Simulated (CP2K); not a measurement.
# Core excitations of 1,1-difluoroethylene, part 3 of 3

Where do the core excitations of 1,1-difluoroethylene lie (F K and C K edges), and which settings decide that?

CP2K 2026.2; core excitations of 1,1-difluoroethylene by linear-response TDDFT with core-valence separation.

So far. Step 7 (Another functional, F K edge): Against PBEh(45%) in aug-cc-pVTZ, the leading line moves by -23.03 eV, to 660.63 eV; the strength of F3's goes from 0.0098 to 0.0055. The next line of F3 over the strength cut lies 1.93 eV higher, against 0.22. Step 8 (Another basis, F K edge): For F3 the rule picks another line of the list in the two runs, so no shift is given.

### Step 9. Another basis, C K edge

Level of this step: core excitations by linear-response TDDFT with core-valence separation, all-electron GAPW, PBEh(45%) (CP2K).

Changed: basis from aug-cc-pVTZ to pc-1.

run.inp reads:

```
&GLOBAL
  PROJECT mol
  RUN_TYPE ENERGY
  PRINT_LEVEL LOW
  PREFERRED_DIAG_LIBRARY SCALAPACK
&END GLOBAL
&FORCE_EVAL
  &DFT
    BASIS_SET_FILE_NAME EMSL_BASIS_SETS
    POTENTIAL_FILE_NAME POTENTIAL
    AUTO_BASIS RI_XAS MEDIUM
    CHARGE 0
    &MGRID
      CUTOFF 300
      REL_CUTOFF 50
      NGRIDS 5
    &END MGRID
    &QS
      METHOD GAPW
    &END QS
    &POISSON
      PERIODIC NONE
      PSOLVER WAVELET
    &END POISSON
    &SCF
      SCF_GUESS ATOMIC
      EPS_SCF 1.0E-07
      MAX_SCF 60
    &END SCF
    &XC
      &XC_FUNCTIONAL
        &HYB_GGA_XC_PBEH
          _BETA 0.45
        &END HYB_GGA_XC_PBEH
      &END XC_FUNCTIONAL
      &HF
        FRACTION 0.45
        &MEMORY
          MAX_MEMORY 3000
        &END MEMORY
      &END HF
    &END XC
    &XAS_TDP
      &DONOR_STATES
        DEFINE_EXCITED BY_INDEX
        ATOM_LIST 1 2
        STATE_TYPES 1s 1s
        N_SEARCH 4
        LOCALIZE
      &END DONOR_STATES
      TAMM_DANCOFF T
      N_EXCITED 30
      GRID C 150 200
      &KERNEL
        RI_REGION 3
        &XC_FUNCTIONAL
          &HYB_GGA_XC_PBEH
            _BETA 0.45
          &END HYB_GGA_XC_PBEH
        &END XC_FUNCTIONAL
        &EXACT_EXCHANGE
          FRACTION 0.45
        &END EXACT_EXCHANGE
      &END KERNEL
    &END XAS_TDP
    &LOCALIZE
    &END LOCALIZE
  &END DFT
  &SUBSYS
    &CELL
      ABC 11 11 11
      PERIODIC NONE
    &END CELL
    &TOPOLOGY
      &CENTER_COORDINATES
      &END CENTER_COORDINATES
    &END TOPOLOGY
    &COORD
      C     0.736997   -0.076271   -0.035511
      C    -0.580452    0.060088    0.027215
      F    -1.466490   -0.946469   -0.004910
      F    -1.233653    1.227080    0.132189
      H     1.372087    0.802682   -0.002561
      H     1.171511   -1.067110   -0.116422
    &END COORD
    &KIND C
      BASIS_SET pc-1
      POTENTIAL ALL
    &END KIND
    &KIND F
      BASIS_SET pc-1
      POTENTIAL ALL
    &END KIND
    &KIND H
      BASIS_SET pc-1
      POTENTIAL ALL
    &END KIND
  &END SUBSYS
&END FORCE_EVAL
```

Started as:

```bash
$ OMP_NUM_THREADS=2 cp2k.psmp -i run.inp -o run.out
```

Numbers of over 12 decimals in the logs are rounded to 6 here.

The program printed:

```text
 [... SCF ...]
 Total energy:                                              -276.726772
 [...]
  # Start of calculations for donor state of type 1s for atom   1 of kind C
    The following localized MO(s) have been associated with the donor state(s)
    based on the overlap with the components of a minimal STO basis:
                                             Spin   MO index     overlap(sum)
                                                1          4          0.99866
[...]
Mulliken population analysis retricted to the associated MO(s) yields:
                                                  Spin  MO index     charge
                                                     1         3      0.999
    Calculations done:
    First singlet XAS excitation energy (eV):                285.084236
  !===========================================================================!
  !     End of TDDFPT driven X-rays absorption spectroscopy calculations      !
  !===========================================================================!
 ENERGY| Total FORCE_EVAL ( QS ) energy [hartree]           -276.726772
```

Run time: 18 s. Hardware: 2 threads of Arm Neoverse V2, shared host; peak memory 0.99 GiB.

Against PBEh(45%) in aug-cc-pVTZ, the leading lines move by +0.07 eV (C1, to 281.45) and +0.03 eV (C2, to 285.08); the strength of C1's goes from 0.0453 to 0.0475. The next line of C1 over the strength cut lies 3.29 eV higher, against 2.60.

| atom | energy (eV) | states | strength, one atom |
| --- | --- | --- | --- |
| C1 (bonded to C and 2 H) | 281.45 | 1 | 0.0475 |
|  | 284.74 | 1 | 0.0270 |
|  | 284.92 | 1 | 0.0091 |
|  | 287.23 | 1 | 0.0228 |
| C2 (bonded to C and 2 F) | 285.08 | 1 | 0.0777 |
|  | 288.29 | 1 | 0.0765 |
|  | 289.05 | 1 | 0.0331 |
|  | 291.15 | 1 | 0.0065 |

### Step 10. Another basis, F K edge

Changed: basis from aug-cc-pVTZ to pc-1. The orbitals of the earlier run with this functional and basis are copied in, so most of the SCF is skipped.

run.inp reads:

```
&GLOBAL
  PROJECT mol
  RUN_TYPE ENERGY
  PRINT_LEVEL LOW
  PREFERRED_DIAG_LIBRARY SCALAPACK
&END GLOBAL
&FORCE_EVAL
  &DFT
    BASIS_SET_FILE_NAME EMSL_BASIS_SETS
    POTENTIAL_FILE_NAME POTENTIAL
    AUTO_BASIS RI_XAS MEDIUM
    CHARGE 0
    &MGRID
      CUTOFF 300
      REL_CUTOFF 50
      NGRIDS 5
    &END MGRID
    &QS
      METHOD GAPW
    &END QS
    &POISSON
      PERIODIC NONE
      PSOLVER WAVELET
    &END POISSON
    &SCF
      SCF_GUESS RESTART
      EPS_SCF 1.0E-07
      MAX_SCF 60
    &END SCF
    &XC
      &XC_FUNCTIONAL
        &HYB_GGA_XC_PBEH
          _BETA 0.45
        &END HYB_GGA_XC_PBEH
      &END XC_FUNCTIONAL
      &HF
        FRACTION 0.45
        &MEMORY
          MAX_MEMORY 3000
        &END MEMORY
      &END HF
    &END XC
    &XAS_TDP
      &DONOR_STATES
        DEFINE_EXCITED BY_INDEX
        ATOM_LIST 3
        STATE_TYPES 1s
        N_SEARCH 4
        LOCALIZE
      &END DONOR_STATES
      TAMM_DANCOFF T
      N_EXCITED 30
      GRID F 150 200
      &KERNEL
        RI_REGION 3
        &XC_FUNCTIONAL
          &HYB_GGA_XC_PBEH
            _BETA 0.45
          &END HYB_GGA_XC_PBEH
        &END XC_FUNCTIONAL
        &EXACT_EXCHANGE
          FRACTION 0.45
        &END EXACT_EXCHANGE
      &END KERNEL
    &END XAS_TDP
    &LOCALIZE
    &END LOCALIZE
  &END DFT
  &SUBSYS
    &CELL
      ABC 11 11 11
      PERIODIC NONE
    &END CELL
    &TOPOLOGY
      &CENTER_COORDINATES
      &END CENTER_COORDINATES
    &END TOPOLOGY
    &COORD
      C     0.736997   -0.076271   -0.035511
      C    -0.580452    0.060088    0.027215
      F    -1.466490   -0.946469   -0.004910
      F    -1.233653    1.227080    0.132189
      H     1.372087    0.802682   -0.002561
      H     1.171511   -1.067110   -0.116422
    &END COORD
    &KIND C
      BASIS_SET pc-1
      POTENTIAL ALL
    &END KIND
    &KIND F
      BASIS_SET pc-1
      POTENTIAL ALL
    &END KIND
    &KIND H
      BASIS_SET pc-1
      POTENTIAL ALL
    &END KIND
  &END SUBSYS
&END FORCE_EVAL
```

The program printed:

```text
 [... SCF ...]
 Total energy:                                              -276.726772
 [...]
  # Start of calculations for donor state of type 1s for atom   3 of kind F
    The following localized MO(s) have been associated with the donor state(s)
    based on the overlap with the components of a minimal STO basis:
                                             Spin   MO index     overlap(sum)
                                                1          1          0.99896
    The next best overlap for spin 1 is 0.00000 for MO with index    1
    Mulliken population analysis retricted to the associated MO(s) yields:
                                                  Spin  MO index     charge
                                                     1         1      0.999
    Calculations done:
    First singlet XAS excitation energy (eV):                683.251649
  !===========================================================================!
  !     End of TDDFPT driven X-rays absorption spectroscopy calculations      !
  !===========================================================================!
 ENERGY| Total FORCE_EVAL ( QS ) energy [hartree]           -276.726772
```

It took 5.7 s on 2 threads; peak memory 0.96 GiB; 8.4 s of CPU time.

For F3 the rule picks another line of the list in the two runs, so no shift is given.

| atom | energy (eV) | states | strength, one atom |
| --- | --- | --- | --- |
| F3 (bonded to C), 2 alike | 683.25 | 1 | 0.0101 |
|  | 683.69 | 1 | 0.0399 |
|  | 686.52 | 1 | 0.0019 |
|  | 687.21 | 1 | 0.0064 |

### Step 11. The F K edge level by level

| level | exact exchange (%) | F3 (eV) |
| --- | --- | --- |
| PBE | 0 | 660.63 |
| PBEh(45%) | 45 | 683.66 |
| PBEh(45%) + GW2X | 45 | 688.06 |

Leading lines.

### Step 12. The C K edge level by level

| level | exact exchange (%) | C1 (eV) | C2 (eV) |
| --- | --- | --- | --- |
| PBEh(45%) | 45 | 281.38 | 285.05 |
| PBEh(45%) + GW2X | 45 | 286.30 | 290.29 |

Leading lines.

### Step 13. Outcome

| Item | Value |
| --- | --- |
| F 1s ionisation energy, PBEh(45%) + GW2X | F3 691.03 eV |
| C 1s ionisation energy, PBEh(45%) + GW2X | C1 291.15 and C2 296.08 eV |
| F K edge, leading lines, PBEh(45%) + GW2X | F3 688.06 eV |
| C K edge, leading lines, PBEh(45%) + GW2X | C1 286.30 eV and C2 290.29 eV |

At the F K edge the leading line of F3 moves from 660.6 eV (PBE) to 683.7 eV (PBEh(45%)); with GW2X it lies at 688.1 eV (PBEh(45%)). At PBEh(45%) + GW2X the leading lines run from C1 (bonded to C and 2 H) to C2 (bonded to C and 2 F) over 3.99 eV. Not shown: PBE at the C K edge, which gave a spurious low root or one that runs against the share of exact exchange. Lines are vertical, at one geometry, with no vibrational structure. GW2X ionisation energies and lines can be off by 1 to 2 eV either way, and a good line position may hide errors that cancel. These values hold no scalar relativity, about 0.7 eV for F 1s. Rydberg lines, and the discretised continuum above threshold, depend on the basis and the box.

[Banner, clock and machine lines of the logs are left out without a mark of their own.]

[Logs are printed without paths, hosts, clocks, repeated set-up lines and the standing remarks that a program may print on its own settings, such as how far it seeks lower states.]

[Hosts, paths, dates, database ids (printed as entryN), source tags and the programs' standing remarks are cut or masked in the printed files.]
